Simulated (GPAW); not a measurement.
# wurtzite (GaN)₁₋ₓ(InN)ₓ at x = 0.75: the N K absorption edge

What does the N K edge look like in wurtzite (GaN)₁₋ₓ(InN)ₓ at x = 0.75?

Method: X-ray absorption from dipole matrix elements to empty bands, plane-wave PAW LDA, in GPAW 26.7.0.

## Step 1: Set-up

The cell holds 16 atoms: 6 In, 8 N and 2 Ga. Its edges and angles: a = 6.912 Å, b = 5.986 Å, c = 5.574 Å, α = 90.0°, β = 90.0°, γ = 90.0°. 16-atom wurtzite cell, 6 of 8 Ga sites taken by In at random, lattice constants typed for the ends and interpolated (Vegard).

Structure file:

```xyz
16
Lattice="6.9120 0.0000 0.0000 0.0000 5.9860 0.0000 0.0000 0.0000 5.5735" Properties=species:S:1:pos:R:3 pbc="T T T"
In    6.9101    0.0198    0.0065
N     6.8953    1.9891    0.6773
In    6.9029    1.9970    2.7775
N     0.0155    0.0077    3.4594
Ga    1.7209    2.9956    0.0073
N     1.7131    4.9936    0.6916
In    1.7196    4.9768    2.7926
N     1.7070    2.9897    3.4641
Ga    3.4576    0.0077    5.5607
N     3.4611    2.0123    0.6628
In    3.4301    1.9887    2.7783
N     3.4674    5.9757    3.4536
In    5.1909    2.9814    5.5719
N     5.1995    5.0169    0.6757
In    5.2010    4.9720    2.7823
N     5.1902    2.9978    3.4772
```

## Step 2: Relaxation

Bond lengths around the absorber set the edge shape, so the atoms are relaxed before any spectrum.

The input, relax.py:

```python
import numpy as np
from ase import Atoms
from ase.parallel import parprint, paropen
from gpaw import GPAW, PW, FermiDirac, Mixer, MixerDif, setup_paths
from ase.optimize import BFGS

atoms = Atoms('InNInNGaNInNGaNInNInNInN',
    cell=[[6.912, 0, 0],
     [0, 5.985968, 0],
     [0, 0, 5.5735]],
    scaled_positions=[[0.999725, 0.003306, 0.001158],
     [0.997591, 0.33229, 0.121521],
     [0.998689, 0.333607, 0.498341],
     [0.002248, 0.001285, 0.620679],
     [0.24897, 0.500443, 0.001301],
     [0.247842, 0.834219, 0.124091],
     [0.248788, 0.831412, 0.501041],
     [0.246961, 0.499448, 0.621525],
     [0.500236, 0.001288, 0.99771],
     [0.500732, 0.336169, 0.118921],
     [0.496257, 0.332225, 0.498478],
     [0.50165, 0.99829, 0.619645],
     [0.751004, 0.498071, 0.99972],
     [0.752239, 0.838107, 0.121243],
     [0.752455, 0.830602, 0.499207],
     [0.750898, 0.500805, 0.623874]],
    pbc=True)
atoms.calc = GPAW(legacy_gpaw=True, mode=PW(500, force_complex_dtype=True), xc='LDA', setups={},
    kpts={'size': (3, 3, 3), 'gamma': True}, occupations=FermiDirac(0.08),
    charge=0, mixer=Mixer(0.1, 5, 50), maxiter=150,
    convergence={'density': 0.0001, 'eigenstates': 1e-6}, txt='relax.txt')
steps = []
opt = BFGS(atoms, logfile='-')
opt.attach(lambda: steps.append([atoms.get_potential_energy(), float(np.linalg.norm(atoms.get_forces(), axis=1).max())]))
done = opt.run(fmax=0.05, steps=30)
out = dict(done=bool(done), steps=steps, frac=atoms.get_scaled_positions().tolist())
import json
with paropen('out.json', 'w') as f:
    json.dump(out, f)
```

On the command line:

```
> OMP_NUM_THREADS=1 mpirun -n 4 gpaw python relax.py
```

Numbers of over 12 decimals in the logs are rounded to 6 here.

The log of the run:

```text
Input parameters:
  convergence: {density: 0.0001,
                eigenstates: 1e-06}
  kpts: {gamma: True,
         size: (3, 3, 3)}
  maxiter: 150
  mixer: {backend: pulay,
          beta: 0.1,
          method: separate,
          nmaxold: 5,
          weight: 50}
  mode: {ecut: 500.0,
         force_complex_dtype: True,
         name: pw}
  occupations: {fixmagmom: False,
                name: fermi-dirac,
[...]
Forces in eV/Ang:
[...]
14 In    0.00803    0.02330    0.00146
 15 N    -0.02592   -0.00453   -0.01124
Step     Time          Energy          fmax
BFGS:    0 02:37:33      -97.461247        2.253006
BFGS:    1 02:38:01      -97.793211        1.764285
BFGS:    2 02:38:36      -98.386479        0.579718
BFGS:    3 02:38:59      -98.417516        0.382140
[...]
BFGS:   10 02:40:57      -98.470266        0.066996
BFGS:   11 02:41:12      -98.470288        0.041570
[key lines of the parts left out:]
Converged after 5 iterations.
Dipole moment: (-10.785315, 5.615151, -7.309873) |e|*Ang
Free energy:    -98.470288
Fermi level: 6.34648
```

Elapsed: 4.4 min, on 4 MPI ranks of Arm Neoverse V2, shared host; peak memory 0.34 GiB; 17 min of CPU time.

In 11 steps the energy fell by 1009 meV (energies extrapolated to zero smearing) and the largest force to 0.042 eV/Å. Atom 6 (N; the text counts from 1, the script from 0) is among those that moved most, by 0.17 Å.

## Step 3: The field without a hole

The ground state comes first: it tells whether the system has a gap, which decides how the excited electron is treated.

The input, scf.py:

```python
import numpy as np
from ase import Atoms
from ase.parallel import parprint, paropen
from gpaw import GPAW, PW, FermiDirac, Mixer, MixerDif, setup_paths
from gpaw.test import gen
setup_paths.insert(0, '.')
gen('N', name='nch1s', xcname='LDA', corehole=(1, 0, 0), write_xml=True)
from gpaw.mpi import world
world.barrier()

atoms = Atoms('InNInNGaNInNGaNInNInNInN',
    cell=[[6.912, 0, 0],
     [0, 5.985968, 0],
     [0, 0, 5.5735]],
    scaled_positions=[[0.0058093, 0.0010876, 0.000901],
     [0.0148141, 0.3485958, 0.1131892],
     [0.0044156, 0.3377068, 0.500205],
     [0.0019412, 0.9991492, 0.6154272],
     [0.2548561, 0.4999001, 0.9989385],
     [0.2661976, 0.8196836, 0.1102471],
     [0.2555137, 0.8287361, 0.5000872],
     [0.2509674, 0.5005065, 0.6454763],
     [0.4946657, 0.9999125, 0.9986766],
     [0.4833859, 0.3195841, 0.1101076],
     [0.4938781, 0.328717, 0.4998054],
     [0.4986224, 0.0005529, 0.6452844],
     [0.7437702, 0.5010259, 0.0006831],
     [0.7346667, 0.8486566, 0.1129396],
     [0.7451279, 0.8375268, 0.499924],
     [0.7475593, 0.4993049, 0.6153668]],
    pbc=True)
atoms.calc = calc = GPAW(legacy_gpaw=True, mode=PW(500, force_complex_dtype=True), xc='LDA', setups={1: 'nch1s'},
    kpts={'size': (3, 4, 4), 'gamma': True}, occupations=FermiDirac(0.05),
    charge=0, mixer=Mixer(0.1, 5, 50), maxiter=150,
    convergence={'density': 0.0001, 'eigenstates': 1e-6}, txt='scf.txt')
energy = atoms.get_potential_energy() + calc.get_reference_energy()
ef = calc.get_fermi_level()
out = dict(energy=energy, fermi=ef, forces=atoms.get_forces().tolist())
parprint(f'all-electron energy {energy:.4f} eV, Fermi level {ef:.4f} eV')
ev = np.array([[calc.get_eigenvalues(k, s) for k in range(len(calc.get_ibz_k_points()))] for s in range(calc.get_number_of_spins())])
out['homo'], out['lumo'], out['counts'] = ev[ev < ef].max(), ev[ev > ef].min(), sorted(set((ev < ef).sum((0, 2)).tolist()))
out['filled'] = (ev[:, 0] < ef).sum(1).tolist()
import json
with paropen('out.json', 'w') as f:
    json.dump(out, f)
```

On the command line:

```
> OMP_NUM_THREADS=1 mpirun -n 4 gpaw python scf.py
```

The log of the run:

```text
Input parameters:
  convergence: {density: 0.0001,
                eigenstates: 1e-06}
  kpts: {gamma: True,
         size: (3, 4, 4)}
  maxiter: 150
  mixer: {backend: pulay,
          beta: 0.1,
          method: separate,
          nmaxold: 5,
          weight: 50}
  mode: {ecut: 500.0,
         force_complex_dtype: True,
         name: pw}
  occupations: {fixmagmom: False,
                name: fermi-dirac,
                width: 0.05}
  setups: {1: nch1s}

Initialize ...

[... PAW data sets ...]

Reference energy: -1076388.850284  # eV

Spin-paired calculation

[... convergence settings ...]
Symmetries present (total): 1
  [... symmetry matrices ...]

48 k-points: 3 x 4 x 4 Monkhorst-Pack grid + [0.000000,1/8,1/8]
26 k-points in the irreducible part of the Brillouin zone
       k-points in crystal coordinates                weights
   0:     0.00000000    0.00000000    0.00000000          1/48
   1:     0.00000000    0.00000000    0.25000000          2/48
   2:     0.00000000    0.00000000    0.50000000          1/48
   3:     0.00000000    0.25000000   -0.25000000          2/48
   4:     0.00000000    0.25000000    0.00000000          2/48
   5:     0.00000000    0.25000000    0.25000000          2/48
   6:     0.00000000    0.25000000    0.50000000          2/48
   7:     0.00000000    0.50000000    0.00000000          1/48
   8:     0.00000000    0.50000000    0.25000000          2/48
   9:     0.00000000    0.50000000    0.50000000          1/48
          ...
  25:     0.33333333    0.50000000    0.50000000          2/48

Wave functions: Plane wave expansion
  Cutoff energy: 500.000 eV
  Number of coefficients (min, max): 5831, 5888
  Pulay-stress correction: 0.000000 eV/Ang^3 (de/decut=0.000000)
  Using FFTW library
  Wavefunction extrapolation:
    Improved wavefunction reuse through dual PAW basis

Occupation numbers: Fermi-Dirac:
  width: 0.0500  # eV

Eigensolver
   Davidson(niter=2)

Densities:
  Coarse grid: 36*32*30 grid
  Fine grid: 72*64*60 grid
  Total Charge: 0.000000

Density mixing:
  Method: separate
  Backend: pulay
  Linear mixing parameter: 0.1
  old densities: 5
  Width of damping distribution: 1.1
  Damping of long wavelength oscillations: 50

[... Hamiltonian set-up ...]
Number of atoms: 16
Number of atomic orbitals: 94
Number of bands in calculation: 79
Number of valence electrons: 124
Bands to converge: occupied

... initialized

Initializing position-dependent things.

Density initialized from atomic densities
Creating initial wave functions:
  79 bands from LCAO basis set

     .-------Ga-------.
    /|                |
   / | Ga             |
  /  N                |
 *   | N In      In   |
 |   |          N     |
 |In |   N In         |
 |   .---N-------N----.
 |  /                /
 | N      N     In  /
 |/                /
 In---------------*

Atomic positions and initial magnetic moments

Positions:
   0 In     0.040154    0.006510    0.005022    ( 0.0000,  0.0000,  0.0000)
   1 N      0.102395    2.086683    0.630860    ( 0.0000,  0.0000,  0.0000)
   2 In     0.030521    2.021502    2.787893    ( 0.0000,  0.0000,  0.0000)
   3 N      0.013418    5.980875    3.430083    ( 0.0000,  0.0000,  0.0000)
   4 Ga     1.761565    2.992386    5.567584    ( 0.0000,  0.0000,  0.0000)
   5 N      1.839958    4.906600    0.614462    ( 0.0000,  0.0000,  0.0000)
   6 In     1.766111    4.960788    2.787236    ( 0.0000,  0.0000,  0.0000)
[...]
13 N      5.078016    5.080031    0.629469    ( 0.0000,  0.0000,  0.0000)
  14 In     5.150324    5.013409    2.786326    ( 0.0000,  0.0000,  0.0000)
  15 N      5.167130    2.988823    3.429747    ( 0.0000,  0.0000,  0.0000)

Unit cell:
           periodic     x           y           z      points  spacing
  1. axis:    yes    6.912000    0.000000    0.000000    36     0.1920
  2. axis:    yes    0.000000    5.985968    0.000000    32     0.1871
  3. axis:    yes    0.000000    0.000000    5.573500    30     0.1858

  Lengths:   6.912000   5.985968   5.573500
  Angles:   90.000000  90.000000  90.000000

Effective grid spacing dv^(1/3) = 0.1883

iter:   1  -112.505186
iter:   2  -105.182468   -1.00  -0.84
iter:   3   -98.885844   -0.65  -0.96
iter:   4   -98.617772   -1.76  -1.37
iter:   5   -98.493337   -2.74  -1.71
iter:   6   -98.487510   -3.64  -2.60
iter:   7   -98.486829c  -4.09  -2.76
iter:   8   -98.487266c  -4.58  -2.91
iter:   9   -98.486945c  -4.48  -3.07
iter:  10   -98.487214c  -4.50  -3.28
iter:  11   -98.486653c  -5.06  -3.18
iter:  12   -98.486645c  -6.11c -3.81
iter:  13   -98.486640c  -6.98c -4.03c

Converged after 13 iterations.

Dipole moment: (-10.786810, 5.614212, -7.310318) |e|*Ang

Energy contributions relative to reference atoms: (reference = -1076388.850284)

Kinetic:       +174.659043
Potential:     -151.400493
External:        +0.000000
XC:            -121.503316
Entropy (-ST):   -0.005794
Local:           -0.238978
SIC:             +0.000000
--------------------------
Free energy:    -98.489537
Extrapolated:   -98.486640

Showing only first 2 kpts
 Kpt  Band  Eigenvalues  Occupancy
  0    60      6.24249    1.56530
  0    61      6.25012    1.51112
  0    62      6.26881    1.36044
  0    63      9.08604    0.00000

  1    60      6.11656    1.95622
  1    61      6.11894    1.95414
  1    62      7.70165    0.00000
  1    63      9.11507    0.00000

Fermi level: 6.30655

No gap
No difference between direct/indirect transitions

Forces in eV/Ang:
  0 In   -0.00093   -0.00228   -0.02949
  1 N    -0.00966    0.00763   -0.01802
  2 In   -0.02053    0.00677   -0.00375
  3 N     0.01168    0.01273   -0.01125
  4 Ga   -0.02252   -0.03741   -0.01466
  5 N    -0.01069   -0.01007    0.03105
  6 In   -0.01894   -0.00556   -0.00019
[...]
13 N     0.01160   -0.00146   -0.01318
 14 In    0.01592    0.02871   -0.00032
 15 N    -0.01895   -0.00795   -0.01535
Scalar-relativistic atomic LDA calculation for N (Nitrogen, Z=7)
Core hole in 1s state (1s occupation: 2.0)
300 radial gridpoints.
|------------------------------------------------|
|------------------------------------------------|
[... the atom generator's iteration count ...]

Energy contributions:
-------------------------
Kinetic:      +53.816217
XC:            -6.142385
Potential:   -101.727472
-------------------------
Total:        -54.053639

state      eigenvalue         ekin         rmax
-----------------------------------------------
1s^2.0 :   -14.019608    21.782698        0.149
2s^2.0 :    -0.676924     2.368146        1.016
2p^3.0 :    -0.265967     1.838177        0.965
-----------------------------------------------
(units: Bohr and Hartree)

Generating PAW setup
Kinetic energy of the core from tauc = 43.592016
Cutoffs:
rc(s)=1.140
rc(p)=1.000
rc(d)=1.090
rc(vbar)=1.120
rc(comp)=1.090
rc(nct)=1.140

Kinetic energy of the core states: 43.565395
Charge: 0.0
Core electrons: 2.0
Valence electrons: 5.0
Pseudo-core charge: 0.013034
Shape function alpha=8.417
Pseudo-electron charge 5.012684
state    eigenvalue         norm
--------------------------------
2s(2) :    -0.676924     1.071713
*s    :     0.323076
2p(3) :    -0.265967     0.952074
*p    :     0.734033
*d    :     0.000000
--------------------------------

Diagonalizing with gridspacing h=0.050

state   all-electron     PAW
-------------------------------
2s:      -0.676924    -0.677975
2p:      -0.265967    -0.268121
*d:                    0.048644
*f:                    0.076426
-------------------------------
all-electron energy -1076487.3369 eV, Fermi level 6.3065 eV
```

The job ended after 71 s (4 MPI ranks; peak memory 0.36 GiB).

The mesh shows no gap, so the system is treated as a metal and the core electron is put at the Fermi level (neutral cell).

## Step 4: Reference energy of the cell

The photon energy needs a difference of total energies, so the cell and mesh of the coming hole run are first run without a hole.

scf.py: that of step 3 with these lines changed.

```diff
@@ -32,3 +32,3 @@
 atoms.calc = calc = GPAW(legacy_gpaw=True, mode=PW(500, force_complex_dtype=True), xc='LDA', setups={1: 'nch1s'},
-    kpts={'size': (3, 4, 4), 'gamma': True}, occupations=FermiDirac(0.05),
+    kpts={'size': (3, 3, 3), 'gamma': True}, occupations=FermiDirac(0.1),
     charge=0, mixer=Mixer(0.1, 5, 50), maxiter=150,
```

The log of the run:

```text
Input parameters:
  convergence: {density: 0.0001,
                eigenstates: 1e-06}
  kpts: {gamma: True,
         size: (3, 3, 3)}
  maxiter: 150
  mixer: {backend: pulay,
          beta: 0.1,
          method: separate,
          nmaxold: 5,
          weight: 50}
  mode: {ecut: 500.0,
         force_complex_dtype: True,
         name: pw}
  occupations: {fixmagmom: False,
                name: fermi-dirac,
[...]
2s(2) :    -0.676924     1.071713
*s    :     0.323076
2p(3) :    -0.265967     0.952074
*p    :     0.734033
*d    :     0.000000
--------------------------------

Diagonalizing with gridspacing h=0.050

state   all-electron     PAW
-------------------------------
2s:      -0.676924    -0.677975
2p:      -0.265967    -0.268121
*d:                    0.048644
*f:                    0.076426
-------------------------------
all-electron energy -1076487.3129 eV, Fermi level 6.3903 eV
[key lines of the parts left out:]
Converged after 14 iterations.
Dipole moment: (-10.786077, 5.615613, -7.310517) |e|*Ang
Free energy:    -98.474984
Fermi level: 6.39028
```

The job ended after 45 s (4 MPI ranks; peak memory 0.32 GiB; 3 min of CPU time).

Reference energy: -1076487.313 eV with the cores included.

[end of part 1 of 3]

[Banner, clock and machine lines of the logs are left out without a mark of their own.]

[Logs are printed without paths, hosts, clocks, repeated set-up lines and the standing remarks that a program may print on its own settings, such as how far it seeks lower states.]

[Hosts, paths, dates, database ids (printed as entryN), source tags and the programs' standing remarks are cut or masked in the printed files.]

[Lists of maxima count a maximum above −3 eV only where it reaches 4 % of the highest in the window and stands out from its surroundings by 2 % of it (1.5 % where it reaches 55 %); shoulders and weaker maxima are passed over, and of the rest the first, up to two pre-edge ones and the few strongest are named.]
